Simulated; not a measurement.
# Metal on semiconductor: SiC/MoS2/Zr, part 4 of 5

Is SiC/MoS2/Zr a contact for electrons or for holes? The semiconductor is SiC zinc blende(111), undoped, with its far face capped by hydrogen, and the metal is Zr hcp(0001), with MoS2 3R layers between them (two layers in the relaxed core). After relaxation the nearest pair at the metal is Zr–S at 2.61 Å, along the normal. The common net has a side of 3.097 Å, which strains the semiconductor by +0.0 %, the layer between by -2.3 % and the metal by -4.1 %, against typed lattice constants near PBE's. The first steps treat the bulk crystals alone.

PBE+D3(BJ) DFT, plane waves, PAW files (the session's first sound run).

So far. Step 4 (Relaxation): The largest force component on a free atom ends at 0.021 eV/Å. At one or more of this run's solves the program warned of density in the dipole ramp over its bound, where dipole, forces and levels can be off. Step 5 (The contact's transmission, atomic planes in the …): The semiconductor's channels close between -1.35 and +0.05 eV.

## (6) T(E) from the semiconductor into the metal, atomic planes in the barrier 6, gap between the electrodes 14.17 Å

Level of this step: PBE DFT, plane waves, PAW files; ballistic transmission by layer matching between semi-infinite leads.

System of this step: SiC/MoS2/Zr. The cell holds 39 atoms: 10 C, 10 Si, 4 S, 2 Mo, 12 Zr and 1 H. Its edges and angles: a = 3.097 Å, b = 3.097 Å, c = 95.296 Å, α = 90.0°, β = 90.0°, γ = 120.0°. Regions: left electrode, 20 atoms (10 C and 10 Si); barrier, 6 atoms (4 S and 2 Mo); right electrode, 12 atoms (12 Zr). Vacuum lies along c.

A thicker layer between them.

File input.yaml:

```yaml
crystal:
  lattice:
    - [3.097, 0.0, 0.0]
    - [-1.5485, 2.6820806755, 0.0]
    - [0.0, 0.0, 95.2956283114]
  atoms:
    - { symbol: C, position: [0.66666667, 0.33333333, 0.1584542782] }
    - { symbol: Si, position: [0.0, 0.0, 0.1649879298] }
    - { symbol: C, position: [0.0, 0.0, 0.1847656244] }
    - { symbol: Si, position: [0.33333333, 0.66666667, 0.191299276] }
    - { symbol: C, position: [0.33333333, 0.66666667, 0.2110769706] }
    - { symbol: Si, position: [0.66666667, 0.33333333, 0.2176106221] }
    - { symbol: C, position: [0.66666667, 0.33333333, 0.2373883168] }
    - { symbol: Si, position: [0.0, 0.0, 0.2439219683] }
    - { symbol: C, position: [0.0, 0.0, 0.263699663] }
    - { symbol: Si, position: [0.33333333, 0.66666667, 0.2702333145] }
    - { symbol: C, position: [0.33333333, 0.66666667, 0.2900110092] }
    - { symbol: Si, position: [0.66666667, 0.33333333, 0.2965446607] }
    - { symbol: C, position: [0.66666667, 0.33333333, 0.3163223554] }
    - { symbol: Si, position: [0.0, 0.0, 0.3228560069] }
    - { symbol: C, position: [0.0, 0.0, 0.3426337015] }
    - { symbol: Si, position: [0.33333333, 0.66666667, 0.3491673531] }
    - { symbol: C, position: [0.33333333, 0.66666667, 0.3689450477] }
    - { symbol: Si, position: [0.66666667, 0.33333333, 0.3754786993] }
    - { symbol: C, position: [0.66666667, 0.33333333, 0.3955179949] }
    - { symbol: Si, position: [0.0, 0.0, 0.4015303675] }
    - { symbol: S, position: [0.0, 0.0, 0.4248585389] }
    - { symbol: Mo, position: [0.66666667, 0.33333333, 0.4422385336] }
    - { symbol: S, position: [0.0, 0.0, 0.45894518] }
    - { symbol: S, position: [0.66666667, 0.33333333, 0.4892195136] }
    - { symbol: Mo, position: [0.33333333, 0.66666667, 0.505848683] }
    - { symbol: S, position: [0.66666667, 0.33333333, 0.5228467002] }
    - { symbol: Zr, position: [0.66666667, 0.33333333, 0.5502253128] }
    - { symbol: Zr, position: [0.33333333, 0.66666667, 0.5775176349] }
    - { symbol: Zr, position: [0.66666667, 0.33333333, 0.6053184965] }
    - { symbol: Zr, position: [0.33333333, 0.66666667, 0.6328485245] }
    - { symbol: Zr, position: [0.66666667, 0.33333333, 0.6603785525] }
    - { symbol: Zr, position: [0.33333333, 0.66666667, 0.6879085806] }
    - { symbol: Zr, position: [0.66666667, 0.33333333, 0.7154386086] }
    - { symbol: Zr, position: [0.33333333, 0.66666667, 0.7429686366] }
    - { symbol: Zr, position: [0.66666667, 0.33333333, 0.7704986646] }
    - { symbol: Zr, position: [0.33333333, 0.66666667, 0.7980286926] }
    - { symbol: Zr, position: [0.66666667, 0.33333333, 0.8255587207] }
    - { symbol: Zr, position: [0.33333333, 0.66666667, 0.8530887487] }
    - { symbol: H, position: [0.66666667, 0.33333333, 0.1469112513] }
kpoints:
  mp_grid: { grid: [12, 12, 1] }
scf:
  occupations: { method: fermi_dirac, width: 0.1 }
  max_iter: 150
hamiltonian:
  xc: pbe
efield:
  axis: 3
  dipole_correction: true
output:
  transmission:
    kmesh: [18, 18]
    e_range: [-2.5, 2.5]
    de: 0.05
    leads: [[8, 10], [32, 34]]
  dos: { projected: true, e_range: [-6, 5], de: 0.05 }
  write_potential: true
  write_density: true
  volumetric_format: npy
```

Run with:

```console
$ dft run input.yaml --threads 4 --pin off --max-ram 12288MiB --backend cpu --events-out ev --progress --plain --runs-dir out
```

Numbers of over 12 decimals in the logs are rounded to 6 here.

Log:

```text
[...]
Crystal: 39 atoms, lattice volume = 791.564 Å³
Basis set: ecut = 420 eV, 15403 PW (Γ)
Bands: 178, of which v1, the nominal top of the filled ones, is band 139 counted from 1 (138 counted from 0)
Symmetry: 6 space group operations
[...]
k-points: 19 of 144 (time reversal used)
[...]
SCF iter   1: F=—  HF=-72617.482313 eV  |F-HF|=—  |Δ(HF+E_count)|=         —  Δρ=1.15e-2  dr2=4.64e2  ethr=1.77e-3  p=-0.082 e·Å  D=-1.87e-2 V/Å  ΔV_dip=1.78 eV  dr2_dipole=1.90e2  V_vac-E_F(+/−)=4.53/2.75 eV  ⟨swp⟩=11.2  Hψ=17803  notcnv=0  defer=13
[...]
SCF iter  30: F=-72616.429003 eV  HF=-72616.429003 eV  |F-HF|=4.77e-8  |Δ(HF+E_count)|=   4.13e-9  Δρ=7.33e-7  dr2=5.04e-8  ethr=3.61e-11  p=-0.064 e·Å  D=-1.45e-2 V/Å  ΔV_dip=1.39 eV  dr2_dipole=1.50e-10  V_vac-E_F(+/−)=4.29/2.90 eV  ⟨swp⟩=23.9  Hψ=12218  notcnv=0
SCF 1 converged in 30 iterations: F = -72616.429003 eV  dr2 = 5.04e-8
[...]
transmission: 300 of 2997 steps passed
transmission: 600 of 2997 steps passed
[...]
transmission: 2997 of 2997 steps passed
[...]
SCF converged after 30 iterations
Free energy (F): -72616.429003 eV
[...]
Internal energy: -72615.827165 eV  (E = F + TS)
E sigma→0 (E₀):  -72616.128084 eV
Entropy (-TS):   -0.601838 eV (-15.432 meV/atom)
Fermi energy:    8.515890 eV
Dipole field:    D = -0.014534 V/Å  (p = -0.063579 e·Å, saw-weighted, corrected)
Work function:   Φ+ = 4.2878 eV   Φ− = 2.9028 eV
[...]
--- Band table (eV; the first three rows and the last of 19) ---
  k-point 0: bands = [... 135 lower, 9.0327, 9.2328, 9.2328, 9.2461, 9.4408, 9.4671, 9.4671, 9.4708, ... 35 higher]
  k-point 1: bands = [... 135 lower, 8.8810, 8.9277, 9.0333, 9.0839, 9.2189, 9.2357, 9.2571, 9.2850, ... 35 higher]
  k-point 2: bands = [... 135 lower, 8.4731, 8.5615, 8.5843, 8.6580, 8.6950, 8.7777, 8.8914, 8.9663, ... 35 higher]
  k-point 18: bands = [... 135 lower, 7.8632, 7.9347, 8.4740, 8.6254, 8.6291, 8.6354, 8.6362, 8.6547, ... 35 higher]
--- Transmission ---
  basis      : 73 plane waves across, 81 finite elements along
  points     : 37, standing for a mesh of 18 x 18
[...]
channels       : 0.000000e0 a spin
[...]
slowest decay  : 0.0342 /Å at (0.5000, 0.0000)
[...]
channels       : 8.302469e-1 a spin
[...]
slowest decay  : 0.0307 /Å at (0.1111, 0.1111)
  junction   : crystal 0 to crystal 1, 26.38 to 66.17 Å
    transmission   : 0.000000e0 a spin
[...]
```

It took 6.1 min on 4 threads of Intel Xeon Platinum 8559C (Emerald Rapids), shared host; peak memory 4.8 GiB; 22 min of CPU time.

Numbers from this step:

```yaml
free_energy: -72616.4290 eV
fermi_energy: 8.516 eV
potential_step_in_the_lower_lead: 43 meV
potential_step_in_the_upper_lead: 22.4 meV
work_function_upper_face: 4.288 eV
work_function_lower_face: 2.903 eV
dipole_moment: -0.06358 e·Å
dipole_field: -0.01453 V/Å
```

One spin. The transmission, zone mean by energy, zero at the Fermi level:

| energy (eV) | transmission, zone mean |
| --- | --- |
| -2.50 | 0.00291 |
| -2.35 | 0.00843 |
| -2.25 | 0.0212 |
| -2.10 | 6.6e-5 |
| -1.95 | 2.6e-4 |
| -1.80 | 1.0e-5 |
| -1.70 | 0 |
| -1.55 | 0 |
| -1.40 | 0 |
| -1.30 | 0 |
| -1.15 | 0 |
| -1.00 | 0 |
| -0.90 | 0 |
| -0.75 | 0 |
| -0.60 | 0 |
| -0.45 | 0 |
| -0.35 | 0 |
| -0.20 | 0 |
| -0.05 | 0 |
| 0.00 | 0 |
| 0.05 | 2.8e-7 |
| 0.20 | 3.7e-7 |
| 0.35 | 0 |
| 0.45 | 0 |
| 0.60 | 1.2e-5 |
| 0.75 | 4.7e-4 |
| 0.90 | 0.00127 |
| 1.00 | 0.00354 |
| 1.15 | 0.00690 |
| 1.30 | 0.0242 |
| 1.40 | 0.0347 |
| 1.55 | 0.137 |
| 1.70 | 0.0598 |
| 1.80 | 0.0595 |
| 1.90 | 0.118 |
| 1.95 | 0.111 |
| 2.10 | 0.165 |
| 2.25 | 0.202 |
| 2.35 | 0.191 |
| 2.50 | 0.123 |

One spin. Open channels, zone mean against energy, zero at the Fermi level:

| energy (eV) | lower lead | upper lead |
| --- | --- | --- |
| -2.50 | 1.28 | 0.870 |
| -2.35 | 0.991 | 0.787 |
| -2.25 | 0.917 | 0.861 |
| -2.10 | 0.694 | 0.793 |
| -1.95 | 0.583 | 0.775 |
| -1.80 | 0.435 | 0.608 |
| -1.70 | 0.306 | 0.664 |
| -1.55 | 0.194 | 0.701 |
| -1.40 | 0.102 | 0.806 |
| -1.30 | 0.00309 | 0.843 |
| -1.15 | 0 | 1.10 |
| -1.00 | 0 | 1.15 |
| -0.90 | 0 | 1.27 |
| -0.75 | 0 | 1.36 |
| -0.60 | 0 | 1.36 |
| -0.45 | 0 | 0.898 |
| -0.35 | 0 | 0.75 |
| -0.20 | 0 | 0.664 |
| -0.05 | 0 | 0.608 |
| 0.00 | 0 | 0.830 |
| 0.05 | 0.00926 | 0.941 |
| 0.20 | 0.0278 | 1.26 |
| 0.35 | 0.0648 | 1.21 |
| 0.45 | 0.0648 | 1.14 |
| 0.60 | 0.120 | 1.27 |
| 0.75 | 0.139 | 1.16 |
| 0.90 | 0.176 | 1.18 |
| 1.00 | 0.213 | 1.10 |
| 1.15 | 0.269 | 0.895 |
| 1.30 | 0.306 | 1.01 |
| 1.40 | 0.343 | 1.02 |
| 1.55 | 0.343 | 1.07 |
| 1.70 | 0.472 | 1.18 |
| 1.80 | 0.491 | 1.24 |
| 1.95 | 0.528 | 1.18 |
| 2.10 | 0.602 | 1.15 |
| 2.25 | 0.602 | 1.09 |
| 2.35 | 0.639 | 1.13 |
| 2.50 | 0.75 | 1.15 |

Projected DOS an atom over height of the atomic layer and energy from the Fermi level. Layers: H C Si C Si C Si C Si C Si C Si C Si C Si C Si C Si S Mo S S Mo S Zr Zr Zr Zr Zr Zr Zr Zr Zr Zr Zr Zr; projections on atoms miss part of the total, and the computed bands can run out at the top of the range; a column is the mean of 3 neighbouring layers, the last of those left over.

Ten even steps from '0' (0.00 states/eV) to '9' (1.66 states/eV), each cell a mean:
```
0010101544445
0000001377777
0000001546776
0000000588888
0000001629999
0000000119999
0000001416447
0000000006666
0000000008889
0000000007777
0101000125554
1112100358777
1322110427777
2323220255555
1323231542443
1323231451111
2323232541000
1333332540000
1323232550000
1222233430000
1212122350000
2112122340000
```
Columns: height of the atomic layer (Å) from 14.9 to 78.7 (not evenly spaced); rows upwards: energy from the Fermi level (eV) from -6 to 2.4.

The semiconductor's channels close between -1.30 and +0.05 eV. In the worse lead the potential repeats within 43 meV, which the program flags as too much for a lead, so a field runs through the lead, as a polar stacking gives, or the lead is short.

## (7) The contact's transmission, atomic planes in the barrier 9, gap between the electrodes 20.23 Å

System of this step: SiC/MoS2/Zr. The cell holds 42 atoms: 10 C, 10 Si, 6 S, 3 Mo, 12 Zr and 1 H. Its edges and angles: a = 3.097 Å, b = 3.097 Å, c = 101.357 Å, α = 90.0°, β = 90.0°, γ = 120.0°. Regions: left electrode, 20 atoms (10 C and 10 Si); barrier, 9 atoms (6 S and 3 Mo); right electrode, 12 atoms (12 Zr). Vacuum lies along c.

A thicker layer between them.

File input.yaml:

```yaml
crystal:
  lattice:
    - [3.097, 0.0, 0.0]
    - [-1.5485, 2.6820806755, 0.0]
    - [0.0, 0.0, 101.3573974684]
  atoms:
    - { symbol: C, position: [0.66666667, 0.33333333, 0.1489777794] }
    - { symbol: Si, position: [0.0, 0.0, 0.1551206801] }
    - { symbol: C, position: [0.0, 0.0, 0.1737155522] }
    - { symbol: Si, position: [0.33333333, 0.66666667, 0.1798584529] }
    - { symbol: C, position: [0.33333333, 0.66666667, 0.1984533249] }
    - { symbol: Si, position: [0.66666667, 0.33333333, 0.2045962257] }
    - { symbol: C, position: [0.66666667, 0.33333333, 0.2231910977] }
    - { symbol: Si, position: [0.0, 0.0, 0.2293339984] }
    - { symbol: C, position: [0.0, 0.0, 0.2479288705] }
    - { symbol: Si, position: [0.33333333, 0.66666667, 0.2540717712] }
    - { symbol: C, position: [0.33333333, 0.66666667, 0.2726666432] }
    - { symbol: Si, position: [0.66666667, 0.33333333, 0.278809544] }
    - { symbol: C, position: [0.66666667, 0.33333333, 0.297404416] }
    - { symbol: Si, position: [0.0, 0.0, 0.3035473167] }
    - { symbol: C, position: [0.0, 0.0, 0.3221421888] }
    - { symbol: Si, position: [0.33333333, 0.66666667, 0.3282850895] }
    - { symbol: C, position: [0.33333333, 0.66666667, 0.3468799616] }
    - { symbol: Si, position: [0.66666667, 0.33333333, 0.3530228623] }
    - { symbol: C, position: [0.66666667, 0.33333333, 0.37186369] }
    - { symbol: Si, position: [0.0, 0.0, 0.3775164873] }
    - { symbol: S, position: [0.0, 0.0, 0.3994494967] }
    - { symbol: Mo, position: [0.66666667, 0.33333333, 0.4157900654] }
    - { symbol: S, position: [0.0, 0.0, 0.431497556] }
    - { symbol: S, position: [0.66666667, 0.33333333, 0.4599613062] }
    - { symbol: Mo, position: [0.33333333, 0.66666667, 0.4755959534] }
    - { symbol: S, position: [0.66666667, 0.33333333, 0.4913034439] }
    - { symbol: S, position: [0.33333333, 0.66666667, 0.5197671941] }
    - { symbol: Mo, position: [0.0, 0.0, 0.5354018413] }
    - { symbol: S, position: [0.33333333, 0.66666667, 0.551383277] }
    - { symbol: Zr, position: [0.33333333, 0.66666667, 0.5771244874] }
    - { symbol: Zr, position: [0.0, 0.0, 0.6027845679] }
    - { symbol: Zr, position: [0.33333333, 0.66666667, 0.6289227743] }
    - { symbol: Zr, position: [0.0, 0.0, 0.6548063445] }
    - { symbol: Zr, position: [0.33333333, 0.66666667, 0.6806899148] }
    - { symbol: Zr, position: [0.0, 0.0, 0.706573485] }
    - { symbol: Zr, position: [0.33333333, 0.66666667, 0.7324570553] }
    - { symbol: Zr, position: [0.0, 0.0, 0.7583406255] }
    - { symbol: Zr, position: [0.33333333, 0.66666667, 0.7842241958] }
    - { symbol: Zr, position: [0.0, 0.0, 0.810107766] }
    - { symbol: Zr, position: [0.33333333, 0.66666667, 0.8359913363] }
    - { symbol: Zr, position: [0.0, 0.0, 0.8618749065] }
    - { symbol: H, position: [0.66666667, 0.33333333, 0.1381250935] }
kpoints:
  mp_grid: { grid: [12, 12, 1] }
scf:
  occupations: { method: fermi_dirac, width: 0.1 }
  max_iter: 150
hamiltonian:
  xc: pbe
efield:
  axis: 3
  dipole_correction: true
output:
  transmission:
    kmesh: [18, 18]
    e_range: [-2.5, 2.5]
    de: 0.05
    leads: [[8, 10], [35, 37]]
  dos: { projected: true, e_range: [-6, 5], de: 0.05 }
  write_potential: true
  write_density: true
  volumetric_format: npy
```

Log:

```text
[...]
Crystal: 42 atoms, lattice volume = 841.915 Å³
Basis set: ecut = 420 eV, 16371 PW (Γ)
Bands: 194, of which v1, the nominal top of the filled ones, is band 152 counted from 1 (151 counted from 0)
Symmetry: 6 space group operations
[...]
k-points: 19 of 144 (time reversal used)
[...]
points     : 37, standing for a mesh of 18 x 18
[...]
channels       : 0.000000e0 a spin
[...]
slowest decay  : 0.0342 /Å at (0.5000, 0.0000)
[...]
channels       : 8.302469e-1 a spin
[...]
slowest decay  : 0.0307 /Å at (0.1111, 0.1111)
  junction   : crystal 0 to crystal 1, 26.38 to 72.23 Å
    transmission   : 0.000000e0 a spin
[...]
[key lines of the parts left out:]
SCF converged after 28 iterations
Free energy (F): -79379.091489 eV
Fermi energy:    8.741892 eV
Dipole field:    D = -0.013702 V/Å  (p = -0.063754 e·Å, saw-weighted, corrected)
Work function:   Φ+ = 4.2893 eV   Φ− = 2.9004 eV
```

It took 6.5 min on 4 threads; peak memory 5.4 GiB.

One spin. The transmission, zone mean by energy, zero at the Fermi level:

| energy (eV) | transmission, zone mean |
| --- | --- |
| -2.50 | 0.00902 |
| -2.35 | 0.0334 |
| -2.15 | 1.0e-4 |
| -2.00 | 2.5e-4 |
| -1.80 | 1.0e-4 |
| -1.65 | 0 |
| -1.45 | 0 |
| -1.30 | 0 |
| -1.10 | 0 |
| -0.95 | 0 |
| -0.80 | 0 |
| -0.60 | 0 |
| -0.45 | 0 |
| -0.25 | 0 |
| -0.10 | 0 |
| 0.00 | 0 |
| 0.10 | 1.9e-8 |
| 0.25 | 0 |
| 0.45 | 0 |
| 0.60 | 2.2e-7 |
| 0.80 | 1.0e-5 |
| 0.95 | 6.7e-5 |
| 1.10 | 5.1e-4 |
| 1.30 | 0.0225 |
| 1.40 | 0.0567 |
| 1.45 | 0.0398 |
| 1.65 | 0.0798 |
| 1.80 | 0.0590 |
| 1.90 | 0.138 |
| 2.00 | 0.131 |
| 2.15 | 0.200 |
| 2.30 | 0.173 |
| 2.35 | 0.129 |
| 2.50 | 0.0904 |

The semiconductor's channels close between -1.30 and +0.05 eV. In the worse lead the potential repeats within 43 meV, which the program flags as too much for a lead, so a field runs through the lead, as a polar stacking gives, or the lead is short.

## (8) Side by side

Times are for 4 threads of Intel Xeon Platinum 8559C (Emerald Rapids), shared host. The series side by side:

| no. | gap between the electrodes (Å) | potential step in the lower lead (meV) | time | memory (GiB) |
| --- | --- | --- | --- | --- |
| 1 | 8.11 | 44.5 | 3.4 min | 4.2 |
| 2 | 14.17 | 43 | 6.1 min | 4.8 |
| 3 | 20.23 | 43.1 | 6.5 min | 5.4 |

The runs together. The transmission, zone mean by energy, zero at the Fermi level:

| energy (eV) | 8.11 | 14.17 | 20.23 |
| --- | --- | --- | --- |
| -2.400 | 0.0170 | 0.00503 | 0.00514 |
| -2.200 | 4.7e-4 | 0.00341 | 8.7e-4 |
| -2.000 | 2.2e-4 | 3.0e-5 | 2.5e-4 |
| -1.800 | 1.4e-4 | 1.0e-5 | 1.0e-4 |
| -1.600 | 0 | 0 | 0 |
| -1.400 | 0 | 0 | 0 |
| -1.200 | 0 | 0 | 0 |
| -1.000 | 0 | 0 | 0 |
| -0.800 | 0 | 0 | 0 |
| -0.600 | 0 | 0 | 0 |
| -0.400 | 0 | 0 | 0 |
| -0.200 | 0 | 0 | 0 |
| 0.000 | 0 | 0 | 0 |
| 0.200 | 5.5e-4 | 3.7e-7 | 1.6e-8 |
| 0.400 | 0 | 0 | 0 |
| 0.600 | 0.00699 | 1.2e-5 | 2.2e-7 |
| 0.800 | 0.0477 | 5.5e-4 | 1.0e-5 |
| 0.950 | 0.109 | 0.00196 | 6.7e-5 |
| 1.000 | 0.0669 | 0.00354 | 2.6e-4 |
| 1.200 | 0.114 | 0.0134 | 0.00664 |
| 1.400 | 0.134 | 0.0347 | 0.0567 |
| 1.450 | 0.141 | 0.0898 | 0.0398 |
| 1.550 | 0.117 | 0.137 | 0.0448 |
| 1.600 | 0.102 | 0.116 | 0.0486 |
| 1.800 | 0.135 | 0.0595 | 0.0590 |
| 1.900 | 0.161 | 0.118 | 0.138 |
| 2.000 | 0.245 | 0.102 | 0.131 |
| 2.150 | 0.341 | 0.151 | 0.200 |
| 2.200 | 0.294 | 0.162 | 0.142 |
| 2.250 | 0.270 | 0.202 | 0.135 |
| 2.400 | 0.183 | 0.164 | 0.124 |

(Continued in part 5 of 5.)

[Logs are printed without paths, hosts, clocks, repeated set-up lines and the standing remarks that a program may print on its own settings, such as how far it seeks lower states.]

[Hosts, paths, dates, database ids (printed as entryN), source tags and the programs' standing remarks are cut or masked in the printed files.]
